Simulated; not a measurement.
**CsPbBr3 (Pm-3m): following an unstable mode**

Aim: this structure of CsPbBr3 (Pm-3m) is to be tested for unstable modes, and one is followed downhill.

Calculated with an electronic-structure code; DFT PBEsol, scalar-relativistic, plane waves, PAW; PAW set soft_1.

In doubt: the program warns that the response may not be converged on this k-mesh (step 2), which bears on the force constants and all frequencies.

## (1) The structure

It takes space group Pm-3m (No. 221, cubic). The conventional cell has a = 5.871 Å, b = 5.871 Å, c = 5.871 Å, α = 90.00°, β = 90.00°, γ = 90.00°. Nearest to Cs lie 12 Br at 4.15 Å. Nearest to Pb lie 6 Br at 2.94 Å. Nearest to Br lie 2 Pb at 2.94 Å and 4 Cs at 4.15 Å. Farther neighbours and most contacts between anions are not listed.

Structure file:

```cif
data_structure
_symmetry_space_group_name_H-M 'P 1'
_symmetry_Int_Tables_number 1
_cell_length_a 5.8712
_cell_length_b 5.8712
_cell_length_c 5.8712
_cell_angle_alpha 90.000
_cell_angle_beta 90.000
_cell_angle_gamma 90.000
_cell_volume 202.39
loop_
_atom_site_label
_atom_site_type_symbol
_atom_site_fract_x
_atom_site_fract_y
_atom_site_fract_z
_atom_site_occupancy
Cs1 Cs 0.00000 0.00000 0.00000 1
Pb2 Pb 0.50000 0.50000 0.50000 1
Br3 Br 0.00000 0.50000 0.50000 1
Br4 Br 0.50000 0.00000 0.50000 1
Br5 Br 0.50000 0.50000 0.00000 1
```

## (2) Linear response at the zone centre

The cell comes from relaxations at this level that are not shown. The zone centre is the only wavevector solved here; it holds the modes that light can see, as far as symmetry allows. The response to a homogeneous field gives the Born charges and the dielectric tensor, and its change with displacement the Raman tensors.

File input.yaml:

```yaml
crystal:
  lattice:
    - [5.8712043682, 0.0, 0.0]
    - [0.0, 5.8712043682, 0.0]
    - [0.0, 0.0, 5.8712043682]
  atoms:
    - { symbol: Cs, position: [0.0, 0.0, 0.0] }
    - { symbol: Pb, position: [0.5, 0.5, 0.5] }
    - { symbol: Br, position: [0.0, 0.5, 0.5] }
    - { symbol: Br, position: [0.5, 0.0, 0.5] }
    - { symbol: Br, position: [0.5, 0.5, 0.0] }
kpoints:
  mp_grid: { grid: [10, 10, 10] }
hamiltonian:
  xc: pbesol
  pseudopotentials: { kind: paw, paw: { folder: soft_1 }, xc_functional: pbe }
scf:
  occupations: { method: fixed }
output:
  eigenvalues: true
phonons:
  method: dfpt
  dielectric: true
  rigid_motions: translations
  raman: true
```

The run is started by

```console
dft run input.yaml --threads 4 --pin off --max-ram 10240MiB --backend cpu --events-out ev --progress --plain --runs-dir out
```

Numbers of over 12 decimals in the logs are rounded to 6 here.

Output:

```text
Engine: dft, aarch64-unknown-linux-gnu
Pseudopotentials: kind: paw
Pseudopotential: Cs, paw, valence charge 9, recommended cutoff 420 eV (normal), soft_1/Cs.paw
Pseudopotential: Pb, paw, valence charge 14, recommended cutoff 420 eV (normal), soft_1/Pb.paw
Pseudopotential: Br, paw, valence charge 7, recommended cutoff 420 eV (normal), soft_1/Br.paw
Functional definition: PBEsol
  exchange = pbesol_x
  correlation = pbesol_c
Crystal: 5 atoms, lattice volume = 202.387 Å³
Basis set: ecut = 420 eV, 3911 PW (Γ), exchange–correlation on 80×80×80 points (8 copies of the dense FFT grid, shifted against one another)
Bands: 27, of which v1, the nominal top of the filled ones, is band 22 counted from 1 (21 counted from 0)
Symmetry: 48 space group operations
k-points: 312 of 1000 (irreducible under 2 space group operations, time reversal used)
Non-local potential: Cs, projectors of the file, l = 0: 3, l = 1: 2, l = 2: 2, l = 3: 2
Non-local potential: Pb, projectors of the file, l = 0: 2, l = 1: 2, l = 2: 2, l = 3: 1
Non-local potential: Br, projectors of the file, l = 0: 2, l = 1: 2, l = 2: 2
PAW form: soft (Blöchl's): semilocal exchange-correlation on the pseudo side does not see the compensation charge
PAW frozen core: Cs, regenerated for the run's functional, and the local potential with it (the file was generated under x = pbe(κ = 0.804, μ = 0.219515), c = pbe(β = 0.066725))
PAW frozen core: Pb, regenerated for the run's functional, and the local potential with it (the file was generated under x = pbe(κ = 0.804, μ = 0.219515), c = pbe(β = 0.066725))
PAW frozen core: Br, regenerated for the run's functional, and the local potential with it (the file was generated under x = pbe(κ = 0.804, μ = 0.219515), c = pbe(β = 0.066725))
PAW one-centre angular grid: Cs, 194 points (default); XC on 64 Gauss nodes
PAW one-centre angular grid: Pb, 590 points (default); XC on 64 Gauss nodes
PAW one-centre angular grid: Br, 110 points (default); XC on 64 Gauss nodes
Initial density: superposition of atomic densities (chi_scale 0.1, normalization cell, long waves kept (reshape's long-wave potential 0.00 eV rms))
Initial wavefunctions: pseudopotential atomic-orbital guess
Functional: x = pbesol(κ = 0.804, μ = 0.123457), c = pbesol(β = 0.046)
SCF iter   1: F=—  HF=-25559.908243 eV  |F-HF|=—  |Δ(HF+E_count)|=         —  Δρ=1.95e-2  dr2=2.01e0  ethr=3.10e-3  ⟨swp⟩=4.9  Hψ=35445  notcnv=0  defer=512
preconditioner: auto → Resta (q_TF=auto, 2.116 Å⁻¹)  ε∞=2.9  [insulator: Δε(μ)=1.313 eV  Ē_g=12.212 eV  n_scr=26 (ndim 8)  ℏωp=16.9 eV  f_vac=0.010  ε∞_Penn≈2.9]
SCF iter   2: F=—  HF=-25559.205523 eV  |F-HF|=—  |Δ(HF+E_count)|=   7.03e-1  Δρ=9.89e-3  dr2=6.78e-1  ethr=3.10e-3  ⟨swp⟩=2.7  Hψ=12465  notcnv=0  defer=625
SCF iter   3: F=—  HF=-25558.873433 eV  |F-HF|=—  |Δ(HF+E_count)|=   3.32e-1  Δρ=2.56e-3  dr2=2.05e-2  ethr=1.54e-3  ⟨swp⟩=3.8  Hψ=20793  notcnv=0  defer=806
SCF iter   4: F=—  HF=-25558.870391 eV  |F-HF|=—  |Δ(HF+E_count)|=   3.04e-3  Δρ=8.13e-4  dr2=2.07e-3  ethr=4.65e-5  ⟨swp⟩=2.6  Hψ=15023  notcnv=0  defer=923
SCF iter   5: F=—  HF=-25558.870769 eV  |F-HF|=—  |Δ(HF+E_count)|=   3.79e-4  Δρ=1.72e-4  dr2=5.98e-5  ethr=4.71e-6  ⟨swp⟩=2.6  Hψ=14050  notcnv=0  defer=930
SCF iter   6: F=—  HF=-25558.870865 eV  |F-HF|=—  |Δ(HF+E_count)|=   9.55e-5  Δρ=3.46e-5  dr2=2.74e-6  ethr=1.36e-7  ⟨swp⟩=2.1  Hψ=14351  notcnv=0  defer=923
SCF iter   7: F=—  HF=-25558.870870 eV  |F-HF|=—  |Δ(HF+E_count)|=   5.48e-6  Δρ=7.75e-6  dr2=1.81e-7  ethr=6.23e-9  ⟨swp⟩=2.0  Hψ=15200  notcnv=0  defer=800
SCF iter   8: F=—  HF=-25558.870871 eV  |F-HF|=—  |Δ(HF+E_count)|=   2.19e-7  Δρ=2.15e-6  dr2=1.38e-8  ethr=4.10e-10  ⟨swp⟩=2.0  Hψ=14664  notcnv=0  defer=800
SCF iter   9: F=—  HF=-25558.870871 eV  |F-HF|=—  |Δ(HF+E_count)|=   3.10e-8  Δρ=3.78e-7  dr2=5.75e-10  ethr=3.13e-11  ⟨swp⟩=2.0  Hψ=14664  notcnv=0  defer=800
SCF iter  10: F=-25558.870871 eV  HF=-25558.870871 eV  |F-HF|=6.91e-11  |Δ(HF+E_count)|=   2.65e-9  Δρ=8.85e-8  dr2=2.03e-11  ethr=1.00e-12  ⟨swp⟩=15.8  Hψ=65182  notcnv=0
SCF 1 converged in 10 iterations: F = -25558.870871 eV  dr2 = 2.03e-11
  greatest PAW one-centre occupation: 0.982 electrons in one spin orbital (limit 2), on the Pb atom at site 1 (counted from 0), in its partial waves of l = 2
DFPT response loops at Γ: preconditioner auto → Resta (q_TF=auto, 2.116 Å⁻¹)  ε∞=6.5 (no band partly filled); β = 1.00, the filter's whole step (`scf.mixing.beta` (0.50) is not read by the response loops at its default; to damp them type it under 1.00, their step now; it binds the ground state too); Broyden in place of MSR1
── the response to a field inside a basis, on 12×12×12 k-points: an SCF that follows is theirs, and a resumed run solves both again ──
Bands: 23, of which v1, the nominal top of the filled ones, is band 22 counted from 1 (21 counted from 0)
k-points: 56
Initial density: handed on by an earlier stage of this run
Initial wavefunctions: pseudopotential atomic-orbital guess (no wavefunctions were taken with the density)
Eigensolver: Dense (56 Hₖ)
SCF iter   1: F=—  HF=-25558.859299 eV  |F-HF|=—  |Δ(HF+E_count)|=         —  Δρ=4.99e-5  dr2=1.37e-6  ethr=1.00e-1
preconditioner: auto → Resta (q_TF=auto, 2.116 Å⁻¹)  ε∞=3.2  [insulator: Δε(μ)=1.547 eV  Ē_g=11.350 eV  n_scr=26 (ndim 8)  ℏωp=16.9 eV  f_vac=0.043  ε∞_Penn≈3.2]
SCF iter   2: F=—  HF=-25558.859301 eV  |F-HF|=—  |Δ(HF+E_count)|=   2.69e-6  Δρ=2.70e-5  dr2=4.35e-7  ethr=3.11e-9
SCF iter   3: F=—  HF=-25558.859302 eV  |F-HF|=—  |Δ(HF+E_count)|=   1.19e-6  Δρ=1.70e-6  dr2=7.38e-9  ethr=9.90e-10
SCF iter   4: F=—  HF=-25558.859302 eV  |F-HF|=—  |Δ(HF+E_count)|=   9.28e-9  Δρ=4.78e-7  dr2=6.23e-10  ethr=1.68e-11
SCF iter   5: F=-25558.859302 eV  HF=-25558.859302 eV  |F-HF|=1.09e-11  |Δ(HF+E_count)|=  8.62e-10  Δρ=6.52e-8  dr2=2.45e-11  ethr=1.42e-12
SCF 1 converged in 5 iterations: F = -25558.859302 eV  dr2 = 2.45e-11
DFPT response loops at Γ: preconditioner auto → Resta (q_TF=auto, 2.116 Å⁻¹)  ε∞=6.2 (no band partly filled); β = 1.00, the filter's whole step (`scf.mixing.beta` (0.50) is not read by the response loops at its default; to damp them type it under 1.00, their step now; it binds the ground state too); Broyden in place of MSR1
DFPT response loops at Γ: mixed as the last ones told, above
WARN: field response: ε∞ stands inside a basis, on 12×12×12 points; the force constants stand on the 10×10×10 k-mesh, whose period is 13.53 times the interband length at k = (-0.5000, -0.5000, -0.5000), direct gap 1.439 eV, under 14: take them and everything formed from them as unconverged, and compare with a denser kpoints.mp_grid
SCF converged after 10 iterations
Free energy (F): -25558.870871 eV
Harris-Foulkes:  -25558.870871 eV  (|F-HF|=6.91e-11)
Internal energy: -25558.870871 eV  (E = F + TS)
E sigma→0 (E₀):  -25558.870871 eV
Fermi energy:    3.753033 eV
--- Per-component energies (eV) ---
  E_band       = -242.688835
  E_kinetic    = 830.644218
  E_local      = -2558.395975  (includes V_loc(G=0)·N_el)
  E_nonlocal   = 486.896702
  E_hartree    = 945.802685
  E_xc         = -967.930989
  E_vxc        = -603.550857  (∫ρ·V_xc dr)
  E_paw        = -22024.091184  (= ΣΔE_a)
  E_vpaw       = -289.888248  (= ΣTr[D̂ρ^β])
  E_aug_tail   = -0.000014  (compensation charges beyond the density's cutoff)
  E_ewald      = -2272.279461
  E_core_change = 0.483147  (= ΣΔE_core)
  E_smearing   = -0.000000  (= −TS)
  E_closure    = 0.000000  (closes the sum)
  Σ components = -25558.870871   (vs F -25558.870871, Δ=0.00e0)
--- Band table (eV; the first three rows and the last of 312) ---
  k-point 0: bands = [... 18 lower, 1.5854, 1.7051, 1.7051, 1.7051, 6.6357, 7.7784, 7.7784, 8.5206, ... 1 higher]
  k-point 1: bands = [... 18 lower, 1.5734, 1.6924, 1.6924, 1.6954, 6.7383, 7.8399, 7.8582, 8.5545, ... 1 higher]
  k-point 2: bands = [... 18 lower, 1.5394, 1.6618, 1.6618, 1.6957, 7.0237, 8.0093, 8.0806, 8.5247, ... 1 higher]
  k-point 311: bands = [... 18 lower, 2.0811, 2.0811, 2.0811, 3.7530, 5.1924, 5.1924, 5.1924, 8.1483, ... 1 higher]
--- Phonons (Γ-DFPT): 4 representative perturbations + reference, on 312 of 1000 k-points (Σ response iterations 12) ---
  k mesh reduced under 2 symmetry operations, with k and −k counted as one. Each operation leaves every solved perturbation unchanged. A smaller set is not considered because the run solves the response to a homogeneous field
  ASR residual: 7.031e-5 → 0.000e0 eV/Å²; symmetrization residual: 6.829e-5 eV/Å²
  ASR residual per site (eV/Å²): 7.03e-5 6.17e-5 1.98e-5 1.98e-5 1.98e-5
  Γ frequencies (cm⁻¹): -17.28 -17.28 -17.28 0.00 0.00 0.00 13.43 13.43 13.43 37.46 37.46 37.46 100.07 100.07 100.07
  ε∞ (high-frequency dielectric tensor):
        4.900930     0.000000    -0.000000
        0.000000     4.900930     0.000000
       -0.000000     0.000000     4.900930
  softest optical mode at Γ: -17.28 cm⁻¹; the repairs (sum rule, projections) moved no ω² at Γ by more than (1.91 cm⁻¹)²
  Born effective charges Z* (e; rows j = field, columns β = displacement):
    site 0:
         1.34186   -0.00000    0.00000
        -0.00000    1.34186    0.00000
         0.00000    0.00000    1.34186
    site 1:
         4.31540    0.00000   -0.00000
        -0.00000    4.31540    0.00000
        -0.00000    0.00000    4.31540
    site 2:
        -4.20124   -0.00000   -0.00000
        -0.00000   -0.72801   -0.00000
         0.00000    0.00000   -0.72801
    site 3:
        -0.72801   -0.00000    0.00000
        -0.00000   -4.20124    0.00000
         0.00000    0.00000   -0.72801
    site 4:
        -0.72801   -0.00000    0.00000
         0.00000   -0.72801    0.00000
         0.00000    0.00000   -4.20124
  Z* charge neutrality: 1.753e-3 e pre-enforcement
  solved inside a basis spanned on kpoints, on 12×12×12 k-points transformed towards the longest dipole: ε∞ is read to err by 2.1e-2, Z* by 4.3e-2 e (field_mesh: kpoints solves on kpoints); Z* is corrected for what the basis lacks
  Raman tensors (in the event stream and the table raman_tensors.tsv): an entry may err by 2.3e-2 Å², one of the second-order susceptibility by 1.7e-18 pm/V (basis, points and sum rule); their sum over the sites missed zero by 2.834e-19 Å² ahead of its enforcement
  optical modes at Γ without the LO–TO term, one row a degenerate level:
      ω (cm⁻¹)  modes    IR ((D/Å)²/amu)  static Raman (Å⁴/amu)  depolarisation
        -17.28      3             2.0645                 0.0000               —
         13.43      3             0.0000                 0.0000               —
         37.46      3             0.6981                 0.0000               —
        100.07      3            20.6026                 0.0000               —
  optical modes at Γ + LO–TO along q̂ = [1.0000, 0.0000, 0.0000]:
      ω (cm⁻¹)  modes    IR ((D/Å)²/amu)  static Raman (Å⁴/amu)  depolarisation
        -17.28      2             1.3763                 0.0000               —
         13.43      3             0.0000                 0.0000               —
         14.41      1             0.0740                 0.0000               —
         37.46      2             0.4654                 0.0000               —
         40.65      1             0.0537                 0.0000               —
        100.07      2            13.7351                 0.0000               —
        161.27      1             7.6606                 0.0000               —
  optical modes at Γ + LO–TO along q̂ = [0.0000, 1.0000, 0.0000]:
      ω (cm⁻¹)  modes    IR ((D/Å)²/amu)  static Raman (Å⁴/amu)  depolarisation
        -17.28      2             1.3763                 0.0000               —
         13.43      3             0.0000                 0.0000               —
         14.41      1             0.0740                 0.0000               —
         37.46      2             0.4654                 0.0000               —
         40.65      1             0.0537                 0.0000               —
        100.07      2            13.7351                 0.0000               —
        161.27      1             7.6606                 0.0000               —
  optical modes at Γ + LO–TO along q̂ = [0.0000, 0.0000, 1.0000]:
      ω (cm⁻¹)  modes    IR ((D/Å)²/amu)  static Raman (Å⁴/amu)  depolarisation
        -17.28      2             1.3763                 0.0000               —
         13.43      3             0.0000                 0.0000               —
         14.41      1             0.0740                 0.0000               —
         37.46      2             0.4654                 0.0000               —
         40.65      1             0.0537                 0.0000               —
        100.07      2            13.7351                 0.0000               —
        161.27      1             7.6606                 0.0000               —
```

Elapsed: 11 min, on 4 threads of Arm Neoverse V1, shared host; peak memory 6.6 GiB; 44 min of CPU time.

In the SCF lines HF is the Harris–Foulkes energy and dr2 the Hartree energy of the density residual, in eV; the loop may stop once dr2 is under the threshold and the program's other checks hold. Hψ counts applications of the Hamiltonian.

This step gave:

* gap on the k-mesh: 1.439 eV
* volume per atom: 40.48 Å³
* sum-rule residual before enforcement: 7.03e-5 eV/Å²
* miss of the charge sum rule: 0.001753 e
* estimated error of the dielectric tensor: 0.02121
* estimated error of the Born charges: 0.04252 e
* point group: m-3m
* highest optical mode at the zone centre (no LO-TO term): 100.1 cm⁻¹
* lowest optical zone-centre mode: -17.28 cm⁻¹
* mean high-frequency dielectric constant: 4.901
* largest Born charge (third of the trace): 4.315 e
* top of the zone-centre spectrum with the field: 161.3 cm⁻¹

Without the LO-TO term. Patterns of degenerate modes are one choice out of their space. Modes at Γ, with each element's share of the kinetic energy (negative means imaginary):

```csv
mode,frequency (cm⁻¹),symmetry,Cs %,Pb %,Br %
1,-17.3,T1u,66,1,33
2,-17.3,T1u,66,1,33
3,-17.3,T1u,66,1,33
4,0.0,acoustic,23,36,41
5,0.0,acoustic,23,36,41
6,0.0,acoustic,23,36,41
7,13.4,T2u,0,0,100
8,13.4,T2u,0,0,100
9,13.4,T2u,0,0,100
10,37.5,T1u,11,42,47
11,37.5,T1u,11,42,47
12,37.5,T1u,11,42,47
13,100.1,T1u,0,21,79
14,100.1,T1u,0,21,79
15,100.1,T1u,0,21,79
```

Displacements in mode 3 (-17.3 cm⁻¹), the largest set to 1:
```
Cs1 -0.43 -0.35  1.00
Pb2  0.04  0.03 -0.10
Br3  0.06  0.22 -0.63
Br4  0.27  0.05 -0.63
Br5  0.27  0.22 -0.14
```

Displacements in mode 13 (100.1 cm⁻¹), the largest set to 1:
```
Cs1  0.00  0.00 -0.01
Pb2  0.00  0.00 -0.32
Br3  0.00  0.00 -0.07
Br4  0.00  0.00 -0.07
Br5  0.00  0.00  1.00
```

Before it was imposed, the acoustic sum rule was missed by 7.0e-5 eV/Å² and the charge sum rule by 0.0018 e. Small misses are needed for a sound result but don't prove that mesh and cutoff are converged. The lowest optical mode is imaginary, 17.3i cm⁻¹, so the energy falls along it.

The log warns of the k mesh: “the force constants stand on the 10×10×10 k-mesh, whose period is 13.53 times the interband length at k = (-0.5000, -0.5000, -0.5000), direct gap 1.439 eV, under 14: take them and everything formed from them as unconverged”.

## (3) The mode frozen in, largest atomic shift 0 Å

The mode followed lies at Γ with frequency 17.3i cm⁻¹ and is 3-fold degenerate, the softest among the wavevectors solved. At small amplitude the distorted cell has space group no. 38 by a symmetry search on the positions. The undistorted cell that holds it gives the zero of energy on the same k mesh.

input.yaml: that of step 2 with these lines changed.

```diff
@@ -17,9 +17,6 @@
 scf:
-  occupations: { method: fixed }
+  occupations: { method: gaussian, width: 0.02 }
 output:
+  forces: true
+  stress: true
   eigenvalues: true
-phonons:
-  method: dfpt
-  dielectric: true
-  rigid_motions: translations
-  raman: true
```

Output:

```text
[...]
Crystal: 5 atoms, lattice volume = 202.387 Å³
Basis set: ecut = 420 eV, 3911 PW (Γ), exchange–correlation on 80×80×80 points (8 copies of the dense FFT grid, shifted against one another)
Bands: 27, of which v1, the nominal top of the filled ones, is band 22 counted from 1 (21 counted from 0)
Symmetry: 48 space group operations
[...]
k-points: 56 of 1000
[...]
k-point 0: bands = [... 18 lower, 1.5854, 1.7051, 1.7051, 1.7051, 6.6356, 7.7782, 7.7782, 8.5206, ... 1 higher]
  k-point 1: bands = [... 18 lower, 1.5733, 1.6924, 1.6924, 1.6954, 6.7382, 7.8397, 7.8580, 8.5544, ... 1 higher]
  k-point 2: bands = [... 18 lower, 1.5393, 1.6617, 1.6617, 1.6957, 7.0236, 8.0091, 8.0803, 8.5247, ... 1 higher]
  k-point 55: bands = [... 18 lower, 2.0811, 2.0811, 2.0811, 3.7530, 5.1923, 5.1923, 5.1923, 8.1482, ... 1 higher]
[key lines of the parts left out:]
SCF converged after 8 iterations
Free energy (F): -25558.870871 eV
Fermi energy:    4.472523 eV
P = ⅓ Tr σ = -0.0080 GPa (-0.080 kbar)
```

It took 5.4 s on 4 threads; peak memory 0.63 GiB; 21 s of CPU time.

Numbers from this step:

* pressure: -0.007990 GPa
* energy from the undistorted cell: 0 meV/atom

At this level the gap is 1.44 eV on the k-mesh of the self-consistent run, which can miss the band edges.

## (4) The mode frozen in, largest atomic shift 0.22 Å

The atoms are moved along the unstable eigenvector, the largest shift by 0.22 Å, with the cell fixed.

input.yaml, the sections that differ from step 3:

```yaml
crystal:
  lattice:
    - [5.8712043682, 0.0, 0.0]
    - [0.0, 5.8712043682, 0.0]
    - [0.0, 0.0, 5.8712043682]
  atoms:
    - { symbol: Cs, position: [0.0, -0.0264960104, -0.0264960104] }
    - { symbol: Pb, position: [0.5, 0.5026062171, 0.5026062171] }
    - { symbol: Br, position: [0.0, 0.5167410339, 0.5167410339] }
    - { symbol: Br, position: [0.5, 0.0038309082, 0.5167410339] }
    - { symbol: Br, position: [0.5, 0.5167410339, 0.0038309082] }
# kpoints, hamiltonian, scf, output: as in step 3
```

Output:

```text
[...]
Crystal: 5 atoms, lattice volume = 202.387 Å³
Basis set: ecut = 420 eV, 3911 PW (Γ), exchange–correlation on 80×80×80 points (8 copies of the dense FFT grid, shifted against one another)
Bands: 27, of which v1, the nominal top of the filled ones, is band 22 counted from 1 (21 counted from 0)
Symmetry: 4 space group operations
[...]
k-point 0: bands = [... 18 lower, 1.5749, 1.6940, 1.6982, 1.7003, 6.6582, 7.8354, 7.8422, 8.4755, ... 1 higher]
  k-point 1: bands = [... 18 lower, 1.5651, 1.6717, 1.6877, 1.7002, 6.7595, 7.8845, 7.9202, 8.5186, ... 1 higher]
  k-point 2: bands = [... 18 lower, 1.5425, 1.6434, 1.6570, 1.7024, 7.0412, 8.0156, 8.1376, 8.4669, ... 1 higher]
  k-point 185: bands = [... 18 lower, 2.0438, 2.0682, 2.0725, 3.6804, 5.1850, 5.1961, 5.2295, 8.1598, ... 1 higher]
[key lines of the parts left out:]
SCF converged after 8 iterations
Free energy (F): -25558.873689 eV
Fermi energy:    4.432739 eV
P = ⅓ Tr σ = 0.0701 GPa (0.701 kbar)
```

Elapsed: 29 s, on 4 threads; peak memory 1 GiB.

This step gave:

- pressure: 0.07013 GPa
- gap on the k-mesh: 1.505 eV
- energy from the undistorted cell: -0.564 meV/atom

The energy, extrapolated to zero smearing, is -0.56 meV/atom against the undistorted cell.

The run ends at a pressure of 0.07 GPa, with forces up to 0.011 eV/Å.

[end of part 1 of 2]

[Logs are printed without paths, hosts, clocks, repeated set-up lines and the standing remarks that a program may print on its own settings, such as how far it seeks lower states.]

[Hosts, paths, dates, database ids (printed as entryN), source tags and the programs' standing remarks are cut or masked in the printed files.]
